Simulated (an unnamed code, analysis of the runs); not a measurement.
**Scatterers in a linear Zr chain**

Which defect blocks the current most, and in which spin?

Calculated with the unnamed code; DFT PBE, plane waves, PAW; relaxation of a chain's period, in the first sound run; inputs show where later runs differ.

Most raw output is cut from this account.

## 1. The structure

The cell holds 1 atom: 1 Zr. Its edges and angles: a = 7.500 Å, b = 7.500 Å, c = 3.255 Å, α = 90.0°, β = 90.0°, γ = 90.0°. Vacuum lies along a and b. The structure's axis is c.

As a file:

```cif
data_structure
_symmetry_space_group_name_H-M 'P 1'
_symmetry_Int_Tables_number 1
_cell_length_a 7.5000
_cell_length_b 7.5000
_cell_length_c 3.2550
_cell_angle_alpha 90.000
_cell_angle_beta 90.000
_cell_angle_gamma 90.000
_cell_volume 183.09
loop_
_atom_site_label
_atom_site_type_symbol
_atom_site_fract_x
_atom_site_fract_y
_atom_site_fract_z
_atom_site_occupancy
Zr1 Zr 0.50000 0.50000 0.00000 1
```

## 2. The relaxed wire

Band widths follow the bond lengths, so the chain is relaxed first. The atoms and the third cell vector are free; the box across stays fixed as vacuum. Moments are seeded so that a magnetic state can form if it lies lower. A Fermi-Dirac smearing is set since the result may be a metal. The pressure printed is a third of the stress's trace over the whole box, vacuum included; only the stress along the axis is relaxed.

The input, input.yaml:

```yaml
crystal:
  lattice:
    - [7.5, 0.0, 0.0]
    - [0.0, 7.5, 0.0]
    - [0.0, 0.0, 3.255]
  atoms:
    - { symbol: Zr, position: [0.5, 0.5, 0.0], spin: 1.0 }
magnetization:
  spin_polarized: true
kpoints:
  mp_grid: { grid: [1, 1, 25] }
scf:
  occupations: { method: fermi_dirac, width: 0.05 }
hamiltonian:
  xc: pbe
relax:
  cell: { fix: [a, b, alpha, beta, gamma] }
  max_steps: 60
```

Run with:

```sh
$ dft run input.yaml --threads 4 --pin off --max-ram 8192MiB --backend cpu --events-out ev --progress --plain --runs-dir out
```

Run time: 7.4 s. Hardware: 4 threads of Intel Xeon Platinum 8488C (Sapphire Rapids), shared host; peak memory 0.52 GiB.

Step by step:

```csv
step,energy less that of the first step (eV),largest force component (eV/Å),pressure (GPa),volume (Å³)
1,0.0000,0.0000,-1.19,183.09
2,-0.1426,0.0000,-0.97,174.40
3,-0.3580,0.0000,-1.81,165.47
4,-0.5854,0.0000,-1.50,156.54
5,-0.7345,0.0000,-0.85,147.62
6,-0.7512,0.0000,0.00,140.33
7,-0.7588,0.0000,-0.32,142.79
8*,-0.7586,0.0000,-0.32,142.79
```

Relaxation steps marked * repeat the geometry before them on a plane-wave basis chosen anew for their cell, so energy and pressure can jump there.

```csv
cell as run,before,after,change
c (Å),3.255,2.539,-22.0 %
```

The relaxed structure:

```xyz
1
Lattice="7.5000 0.0000 0.0000 0.0000 7.5000 0.0000 0.0000 0.0000 2.5385" Properties=species:S:1:pos:R:3
Zr    3.7500    3.7500    0.0000
```

This step gave:

```yaml
energy_at_zero_smearing: -4180.1744 eV
total_moment: 0.5451 μB
absolute_moment: 0.5452 μB
cell_length_along_the_wire: 2.539 Å
```

Site moment by atom:

```csv
atom,site moment (μB)
Zr1,0.236
```

The cell's length comes to 2.539 Å with an absolute moment of 0.55 μB a cell. That is -22 % against the start, more than a small adjustment.

The cell shrank by 22.0 % in its periodic edges.

## 3. The perfect wire

This step: DFT PBE, plane waves, PAW; channels and complex bands of a perfect chain (unnamed code).

At the relaxed period the Bloch states of the perfect chain are found at each energy: those that move forward count the open channels, and those that decay describe how a disturbance dies away inside the wire itself. An energy step of 0.035 eV is under the 0.039 eV that the program asks for its thermal average at 300 K.

input.yaml, the sections that differ from step 2:

```yaml
crystal:
  lattice:
    - [7.5, 0.0, 0.0]
    - [0.0, 7.5, 0.0]
    - [0.0, 0.0, 2.5385322147]
  atoms:
    - { symbol: Zr, position: [0.5, 0.5, 0.0], spin: 0.55 }
kpoints:
  mp_grid: { grid: [1, 1, 32] }
output:
  transmission:
    e_range: [-2, 2]
    de: 0.035
    kmesh: [1, 1]
    reduced_basis: true
    leads: [[0, 0]]
# magnetization, scf, hamiltonian: as in step 2
# relax: removed
```

Run time: 17 s. Hardware: 4 threads; peak memory 0.65 GiB; 60 s of CPU time.

This step gave:

```
energy at zero smearing                                   : -4180.1738 eV
total moment                                              : 0.5052 μB
absolute moment                                           : 0.5054 μB
channels at the energy nearest the Fermi level, spin up   : 6
channels at the energy nearest the Fermi level, spin down : 4
conductance of the lead as this run defines it            : 4.970 G₀
band gap                                                  : 0 eV
```

Table of open channels of the lead by energy, zero at the Fermi level:

```csv
energy (eV),spin up,spin down
-2.000,1,1
-1.790,1,1
-1.615,3,1
-1.405,3,3
-1.195,4,3
-0.985,4,4
-0.810,4,4
-0.600,4,4
-0.390,4,4
-0.215,5,4
-0.005,6,4
0.205,6,6
0.415,6,6
0.590,6,6
0.800,6,6
1.010,6,6
1.185,6,6
1.395,6,6
1.605,4,6
1.815,4,4
```

Spin up; the slowest values at each energy, most degenerate partners merged, listed up to 1.5 1/Å. The Im kz of the slowest decaying states by energy, zero at the Fermi level:

```csv
energy (eV),decay 1 (Å⁻¹),decay 2 (Å⁻¹),decay 3 (Å⁻¹),decay 4 (Å⁻¹)
-2.0000,0.215,0.382,0.773,0.828
-1.7550,0.0479,0.295,0.719,0.777
-1.5100,0.182,0.660,0.722,1.04
-1.2650,0.594,0.662,1.00,1.13
-0.9850,0.506,0.583,0.965,1.10
-0.7400,0.411,0.503,0.929,1.07
-0.4950,0.282,0.404,0.890,1.03
-0.2500,0.265,0.850,1.00,1.17
-0.0050,0.807,0.968,1.14,1.28
0.2400,0.760,0.933,1.10,1.26
0.4850,0.709,0.897,1.07,1.23
0.7650,0.643,0.854,1.03,1.20
1.0100,0.574,0.814,1.000,1.17
1.2550,0.483,0.773,0.964,1.15
1.5000,0.232,0.728,0.926,1.12
1.7450,0.307,0.681,0.887,1.09
```

Spin down; the slowest values at each energy, most degenerate partners merged, listed up to 1.5 1/Å. Table of Im kz of the slowest decaying states by energy, zero at the Fermi level:

```csv
energy (eV),decay 1 (Å⁻¹),decay 2 (Å⁻¹),decay 3 (Å⁻¹),decay 4 (Å⁻¹)
-2.000,0.279,0.474,0.855,0.876
-1.790,0.203,0.414,0.815,0.837
-1.615,0.1000,0.357,0.780,0.802
-1.405,0.279,0.736,0.757,1.05
-1.195,0.178,0.687,0.709,1.03
-0.985,0.635,0.657,0.996,1.11
-0.810,0.587,0.610,0.971,1.09
-0.600,0.523,0.546,0.941,1.06
-0.390,0.448,0.472,0.909,1.04
-0.215,0.372,0.399,0.881,1.02
-0.005,0.250,0.284,0.846,0.987
0.205,0.809,0.958,1.13,1.28
0.415,0.770,0.928,1.11,1.26
0.590,0.735,0.902,1.08,1.24
0.800,0.690,0.870,1.06,1.21
1.010,0.639,0.837,1.03,1.19
1.185,0.592,0.808,1.00,1.17
1.395,0.523,0.772,0.972,1.15
1.605,0.425,0.734,0.940,1.12
1.815,0.269,0.694,0.907,1.10
```

By hand: the program gives 6.8455 × 10^14 S/m² over the cell's cross-section of 56.25 Å² = 5.625 × 10^-19 m², so one cell conducts 3.851 × 10^-4 S. Divided by G0 = 2e²/h = 7.748 × 10^-5 S this is 4.97 G0, a resistance of 2.60 kΩ.

At the computed energy nearest the Fermi level there are 6 spin-up and 4 spin-down channels, and the thermal average gives 4.97 G₀.

## 4. Relaxation of the scattering region, 12 atoms

This step: DFT PBE, plane waves, PAW; relaxation of a junction in a chain, ends held (unnamed code).

System of this step: linear Zr chain, one Zr replaced by In. The cell holds 12 atoms: 11 Zr and 1 In. Cell: a = 7.500 Å, b = 7.500 Å, c = 29.868 Å, α = 90.0°, β = 90.0°, γ = 90.0°. Regions: held atoms, 7 atoms (7 Zr); free atoms, 5 atoms (4 Zr and 1 In). Vacuum lies along a and b. The structure's axis is c.

5 atoms at the defect are free to relax, while 7 stay where the perfect chain has them, so that the ends still repeat as a lead.

The input, input.yaml:

```yaml
crystal:
  lattice:
    - [7.5, 0.0, 0.0]
    - [0.0, 7.5, 0.0]
    - [0.0, 0.0, 29.8683865768]
  atoms:
    - { symbol: Zr, position: [0.5, 0.5, 0.0], spin: 0.55 }
    - { symbol: Zr, position: [0.5, 0.5, 0.084990604], spin: 0.55 }
    - { symbol: Zr, position: [0.5, 0.5, 0.169981208], spin: 0.55 }
    - { symbol: Zr, position: [0.5, 0.5, 0.254971812], spin: 0.55 }
    - { symbol: Zr, position: [0.5, 0.5, 0.339962416], spin: 0.55 }
    - { symbol: Zr, position: [0.5, 0.5, 0.42495302], spin: 0.55 }
    - { symbol: In, position: [0.5, 0.5, 0.5] }
    - { symbol: Zr, position: [0.5, 0.5, 0.57504698], spin: 0.55 }
    - { symbol: Zr, position: [0.5, 0.5, 0.660037584], spin: 0.55 }
    - { symbol: Zr, position: [0.5, 0.5, 0.745028188], spin: 0.55 }
    - { symbol: Zr, position: [0.5, 0.5, 0.830018792], spin: 0.55 }
    - { symbol: Zr, position: [0.5, 0.5, 0.915009396], spin: 0.55 }
magnetization:
  spin_polarized: true
kpoints:
  mp_grid: { grid: [1, 1, 3] }
scf:
  occupations: { method: fermi_dirac, width: 0.05 }
hamiltonian:
  xc: pbe
relax:
  constraints: [{ sites: [0, 1, 2, 3, 9, 10, 11] }]
  f_tol: 0.03
  max_steps: 40
```

It took 72 s on 4 threads; peak memory 3.2 GiB; 4.5 min of CPU time.

Relaxation path:

```csv
step,energy less that of the first step (eV),largest force component (eV/Å)
1,0.0000,9.4114
2,-2.5756,4.1099
3,-3.0191,3.0799
4,-3.3297,0.4895
5,-3.3460,0.1337
6,-3.3469,0.0022
7,-3.3469,0.0017
```

Forces are held to the 16 operations that the run works with; a distortion that breaks them can't arise in this run.

The atoms that moved most (Å):

```csv
atom,dx,dy,dz,length
Zr8,0.000,0.000,0.410,0.410
Zr6,0.000,0.000,-0.410,0.410
Zr9,0.000,0.000,0.093,0.093
Zr5,0.000,0.000,-0.093,0.093
```

Numbers from this step:

```
energy at zero smearing : -51577.8159 eV
total moment            : 7.230 μB
absolute moment         : 7.247 μB
```

Site moment by atom:

```csv
atom,site moment (μB)
Zr1,0.202
Zr2,0.270
Zr3,0.139
Zr4,0.367
Zr5,0.226
Zr6,0.185
In7,0.043
Zr8,0.185
Zr9,0.226
Zr10,0.367
Zr11,0.139
Zr12,0.270
```

The largest force component on a free atom ends at 0.002 eV/Å, under the limit of 0.03. In ends nearest to Zr at 2.65 Å and Zr at 2.65 Å.

## 5. The open system, 12 atoms

This step: DFT PBE, plane waves, PAW; transmission of a junction in a chain (unnamed code).

The cell is now read as a scatterer between two semi-infinite leads, named by two sites one period apart. The scattering states in its self-consistent potential are matched to the leads' states at each energy. One point across is taken, as for a wire in vacuum.

The input, input.yaml:

```yaml
crystal:
  lattice:
    - [7.5, 0.0, 0.0]
    - [0.0, 7.5, 0.0]
    - [0.0, 0.0, 29.8683865768]
  atoms:
    - { symbol: Zr, position: [0.5, 0.5, 0.0], spin: 0.55 }
    - { symbol: Zr, position: [0.5, 0.5, 0.084990604], spin: 0.55 }
    - { symbol: Zr, position: [0.5, 0.5, 0.169981208], spin: 0.55 }
    - { symbol: Zr, position: [0.5, 0.5, 0.254971812], spin: 0.55 }
    - { symbol: Zr, position: [0.5, 0.5, 0.3368596507], spin: 0.23 }
    - { symbol: Zr, position: [0.5, 0.5, 0.4112359177], spin: 0.18 }
    - { symbol: In, position: [0.5, 0.5, 0.5] }
    - { symbol: Zr, position: [0.5, 0.5, 0.5887640823], spin: 0.18 }
    - { symbol: Zr, position: [0.5, 0.5, 0.6631403493], spin: 0.23 }
    - { symbol: Zr, position: [0.5, 0.5, 0.745028188], spin: 0.55 }
    - { symbol: Zr, position: [0.5, 0.5, 0.830018792], spin: 0.55 }
    - { symbol: Zr, position: [0.5, 0.5, 0.915009396], spin: 0.55 }
magnetization:
  spin_polarized: true
kpoints:
  mp_grid: { grid: [1, 1, 5] }
scf:
  occupations: { method: fermi_dirac, width: 0.05 }
hamiltonian:
  xc: pbe
output:
  transmission:
    e_range: [-2, 2]
    de: 0.035
    kmesh: [1, 1]
    reduced_basis: true
    leads: [[11, 0]]
  dos: { projected: true, e_range: [-4, 3] }
  write_potential: true
  write_density: true
  volumetric_format: npy
  elf: true
```

The job ended after 1.8 min (4 threads; peak memory 3.6 GiB; 6.7 min of CPU time).

Numbers from this step:

```
energy at zero smearing                                       : -51577.8288 eV
total moment                                                  : 7.355 μB
absolute moment                                               : 7.369 μB
transmission at the energy nearest the Fermi level, spin up   : 2.069
transmission at the energy nearest the Fermi level, spin down : 1.305
step of the lead's Hamiltonian                                : 91.8 meV
conductance of the junction                                   : 1.697 G₀
```

Table of transmission by energy, zero at the Fermi level:

```csv
energy (eV),spin up,spin down
-2.00,0.420,0.161
-1.90,0.548,0.234
-1.79,0.679,0.335
-1.69,0.820,0.475
-1.61,0.883,0.589
-1.58,0.877,0.650
-1.48,0.157,1.07
-1.37,1.000,1.18
-1.23,1.05,1.16
-1.12,1.03,1.07
-1.02,1.01,1.09
-0.92,1.01,1.10
-0.81,1.04,1.06
-0.70,1.11,1.00
-0.60,1.25,0.949
-0.49,1.45,0.919
-0.39,1.67,0.921
-0.28,1.85,0.962
-0.18,1.97,1.05
-0.07,2.03,1.18
-0.01,2.07,1.30
0.07,2.11,1.45
0.17,2.21,1.73
0.28,2.36,2.06
0.38,2.54,2.40
0.45,2.60,2.58
0.48,2.59,2.63
0.59,2.36,2.67
0.69,1.92,2.55
0.80,1.50,2.31
0.91,1.17,2.02
1.01,0.945,1.70
1.11,0.774,1.39
1.22,0.641,1.12
1.36,0.522,0.851
1.47,0.448,0.725
1.57,0.447,0.657
1.68,0.448,0.659
1.78,0.451,0.541
1.89,0.457,0.542
1.99,0.466,0.542
```

The open channels of the lead by energy, zero at the Fermi level:

```csv
energy (eV),spin up,spin down
-2.000,1,1
-1.895,1,1
-1.790,1,1
-1.685,3,1
-1.615,3,1
-1.510,3,3
-1.405,3,3
-1.300,4,3
-1.195,4,3
-1.090,4,3
-0.985,4,3
-0.915,4,4
-0.810,4,4
-0.705,4,4
-0.600,4,4
-0.495,4,4
-0.390,4,4
-0.285,5,4
-0.215,5,4
-0.110,5,4
-0.005,6,4
0.100,6,4
0.205,6,4
0.310,6,6
0.415,6,6
0.485,6,6
0.590,6,6
0.695,6,6
0.800,6,6
0.905,6,6
1.010,6,6
1.115,6,6
1.185,6,6
1.290,6,6
1.395,6,6
1.500,4,6
1.605,4,6
1.710,4,6
1.815,4,4
1.885,3,4
```

Projected DOS an atom over height of the atomic layer and energy from the Fermi level. Layers: Zr Zr Zr Zr Zr Zr In Zr Zr Zr Zr Zr (hydrogen named only where alone); broadened by a Gaussian of 0.15 eV, since few k-points sample the long cell.

Ten even steps from '_' (0.00 states/eV) to '@' (3.22 states/eV), each cell a mean:
```
__..__::__..__..__::__..
--==::++__::--::__++::==
**++++##::++**++::##++++
##@@##@@++@@##@@++@@##@@
@@@@@@@@##@@##@@##@@@@@@
%%@@%%%%++##++##++%%%%@@
%%##**@@**##--##**@@**##
**==**##--++::++--##**==
====++--::==::==::--++==
--**##--====..====--##**
**##**--++++::++++--**##
##**====%%**::**%%====**
++++==**@@**..**@@**==++
..::--****==..==****--::
..::::::::..__..::::::::
::....______________....
________________________
________________________
________________________
________________________
________________________
________________________
```
Columns: height of the atomic layer (Å) from 0 to 27.3 (not evenly spaced); rows upwards: energy from the Fermi level (eV) from -3.98 to 1.47.

Spin density in the ca plane at fractional y = 0.500, with atoms of Zr and In within 0.2 Å of it.

Ten even steps from '0' (0.00 e/Å³) to '9' (0.12 e/Å³), each cell a mean:
```
00000000000000000000000000000000000000000000
00000000000000000000000000000000000000000000
00000000000000000000000000000000000000000000
00000000000000000000000000000000000000000000
00000000000000000000000000000000000000000000
00001111111111111111000000000000111111111111
00012332222333211232110000000001232212333222
00014664322486212465210000000012475212585222
00025764321385101364200000000001364101484122
11135563210142110233100000000001232011242012
00125654220253100243100000000001343101253012
00025875322497211475210000000001475211596222
00013443222354212343210000000011353212464222
00011222111222111121100000000001122111222111
00000111111111100000000000000000000000111111
00000000000000000000000000000000000000000000
00000000000000000000000000000000000000000000
00000000000000000000000000000000000000000000
00000000000000000000000000000000000000000000
00000000000000000000000000000000000000000000
```
Columns run along c (16.0 Å, from fractional 0.19 to 0.72 of the cell), rows up along a (7.5 Å). Atoms in or near the plane, at fractional coordinates: Zr at (0.25, 0.50), Zr at (0.34, 0.50), Zr at (0.41, 0.50), In at (0.50, 0.50), Zr at (0.59, 0.50), Zr at (0.66, 0.50).

ELF in the ca plane at fractional y = 0.500, with atoms of Zr and In within 0.2 Å of it. It is the smooth field of the valence electrons, not physical close to the nuclei.

Values, 11 rows by 16 columns, each cell a mean:
```
0.10 0.13 0.17 0.11 0.18 0.24 0.31 0.09 0.01 0.00 0.01 0.09 0.31 0.24 0.18 0.11
0.27 0.28 0.22 0.26 0.23 0.49 0.37 0.11 0.09 0.06 0.09 0.11 0.37 0.49 0.23 0.26
0.41 0.34 0.21 0.42 0.19 0.57 0.34 0.16 0.34 0.26 0.34 0.16 0.34 0.57 0.19 0.42
0.35 0.27 0.20 0.37 0.20 0.41 0.26 0.21 0.46 0.30 0.46 0.21 0.26 0.41 0.20 0.37
0.44 0.54 0.64 0.36 0.69 0.44 0.64 0.53 0.35 0.18 0.35 0.53 0.64 0.44 0.69 0.36
0.49 0.55 0.52 0.40 0.47 0.49 0.51 0.55 0.28 0.02 0.28 0.55 0.51 0.49 0.47 0.40
0.40 0.45 0.54 0.34 0.60 0.40 0.55 0.45 0.38 0.24 0.38 0.45 0.55 0.40 0.60 0.34
0.38 0.28 0.16 0.40 0.14 0.46 0.24 0.18 0.47 0.31 0.47 0.18 0.24 0.46 0.14 0.40
0.40 0.35 0.23 0.39 0.22 0.58 0.37 0.15 0.26 0.20 0.26 0.15 0.37 0.58 0.22 0.39
0.21 0.23 0.20 0.20 0.22 0.42 0.36 0.10 0.05 0.03 0.05 0.10 0.36 0.42 0.22 0.20
0.07 0.11 0.17 0.09 0.17 0.19 0.30 0.09 0.00 0.00 0.00 0.09 0.30 0.19 0.17 0.09
```
Columns run along c (16.0 Å, from fractional 0.19 to 0.72 of the cell), rows up along a (7.5 Å). Atoms in or near the plane, at fractional coordinates: Zr at (0.25, 0.50), Zr at (0.34, 0.50), Zr at (0.41, 0.50), In at (0.50, 0.50), Zr at (0.59, 0.50), Zr at (0.66, 0.50).

Valence density in the ca plane at fractional y = 0.500, with atoms of Zr and In within 0.2 Å of it. It is the smooth field of the valence electrons, not physical close to the nuclei.

Ten steps, logarithmic in the rise over the least value, from '0' (0 e/Å³) to '9' (11 e/Å³), each cell a mean:
```
00000000000000000000000000000000000000000000
00000000000000000000000000000000000000000000
00000000000000000000000000000000000000000000
00000000000000000000000000000000000000000000
00000000000000000000000000000000000000000000
00100000000001111100000001100000001111100000
11112221111222222222111122221111222222222111
42234554323455433455422235542223554333455322
64346776435777645677633368864335777545777533
75357777546777756777743479985346777656777644
74357777445777645777643479974336777646777644
53335665334666534566532356653234666434666433
22223332222333222333211223322112333222333222
11111111111111111111111111111111111111111111
00000000000000000000000000000000000000000000
00000000000000000000000000000000000000000000
00000000000000000000000000000000000000000000
00000000000000000000000000000000000000000000
00000000000000000000000000000000000000000000
00000000000000000000000000000000000000000000
```
Columns run along c (16.0 Å, from fractional 0.19 to 0.72 of the cell), rows up along a (7.5 Å). Atoms in or near the plane, at fractional coordinates: Zr at (0.25, 0.50), Zr at (0.34, 0.50), Zr at (0.41, 0.50), In at (0.50, 0.50), Zr at (0.59, 0.50), Zr at (0.66, 0.50).

By hand: the program gives 2.3378 × 10^14 S/m² over the cell's cross-section of 56.25 Å² = 5.625 × 10^-19 m², so one cell conducts 1.315 × 10^-4 S. Divided by G0 = 2e²/h = 7.748 × 10^-5 S this is 1.70 G0, a resistance of 7.60 kΩ.

The conductance is 1.70 G₀, with 6 spin-up and 4 spin-down channels open in the lead. The lead's Hamiltonian steps by 91.8 meV, which the program calls too much for a lead. The largest term of the program's error estimate is 12 %.

## 6. Landauer integrals, 12 atoms

This step: Landauer integrals over the computed T(E), interpolated linearly between its energies (analysis of the runs above).

Conductance and thermopower are moments of T(E) over the thermal window; sliding the window along E stands for a gate that leaves T(E) rigid.

Numbers from this step:

```
conductance at 300 K, interpolated from T(E) : 1.698 G₀
thermopower at 300 K                         : -5.538 μV/K
Lorenz number over L0                        : 1.005
spin polarisation of the transmission        : 22.35 %
```

T(E) held rigid; rough near sharp steps of T(E). The conductance at 300 K by shift of the leads' level:

```csv
shift of the leads' level (eV),conductance at 300 K (G₀)
-1.65,0.687
-1.55,0.755
-1.45,0.801
-1.40,0.958
-1.30,1.11
-1.20,1.09
-1.10,0.957
-1.05,0.899
-0.95,1.04
-0.85,1.05
-0.75,1.05
-0.65,1.08
-0.60,1.11
-0.50,1.18
-0.40,1.29
-0.30,1.39
-0.20,1.49
-0.15,1.54
-0.05,1.64
0.05,1.77
0.15,1.94
0.20,2.04
0.30,2.27
0.40,2.50
0.50,2.59
0.60,2.47
0.65,2.36
0.75,2.06
0.85,1.76
0.95,1.48
1.05,1.23
1.10,1.12
1.20,0.921
1.30,0.764
1.40,0.654
1.45,0.611
1.55,0.561
1.65,0.578
```

T(E) held rigid; rough near sharp steps of T(E). Thermopower at 300 K against shift of the leads' level:

```csv
shift of the leads' level (eV),thermopower at 300 K (μV/K)
-1.65,-12.0
-1.55,-1.59
-1.40,-21.2
-1.30,-2.13
-1.20,4.07
-1.10,12.8
-0.95,-3.84
-0.85,0.110
-0.75,-0.799
-0.65,-2.92
-0.50,-5.73
-0.40,-6.01
-0.30,-5.53
-0.15,-4.47
-0.05,-5.03
0.05,-6.14
0.15,-7.37
0.30,-7.65
0.40,-5.07
0.50,0.302
0.65,8.11
0.75,10.9
0.85,12.2
0.95,13.0
1.10,14.2
1.20,14.3
1.30,12.8
1.40,10.2
1.55,2.91
1.65,-13.4
```

The two levels move by half the bias each and T(E) is held rigid. Current from the zero-bias T(E) against bias:

```csv
bias (V),current from the zero-bias T(E) (μA)
0.000,0
0.100,13.2
0.200,26.4
0.300,39.8
0.400,53.3
0.500,67.1
0.600,81.2
0.700,95.6
0.800,110
0.900,125
1.000,139
1.100,154
1.200,168
1.300,182
1.400,195
1.500,207
1.600,219
1.700,230
1.800,241
1.900,251
2.000,260
```

By hand, Mott's formula: S = −(π²k²T/3e) d ln T/dE, and π²k²T/3e = 7.33 μV/K × eV at 300 K. The computed T is 3.22 at -0.075 eV and 3.57 at +0.065 eV (both spins added), so d ln T/dE ≈ 0.739 per eV and S ≈ -5.42 μV/K, against -5.54 from the integrals.

The thermopower is -5.54 μV/K. The Lorenz ratio is 1.01, where the Wiedemann-Franz law gives 1. Moving the level by up to 0.1 eV either way gives -6.8 to -4.7 μV/K.

[end of part 1 of 3]

[Logs are printed without paths, hosts, clocks, repeated set-up lines and the standing remarks that a program may print on its own settings, such as how far it seeks lower states.]

[Hosts, paths, dates, database ids (printed as entryN), source tags and the programs' standing remarks are cut or masked in the printed files.]
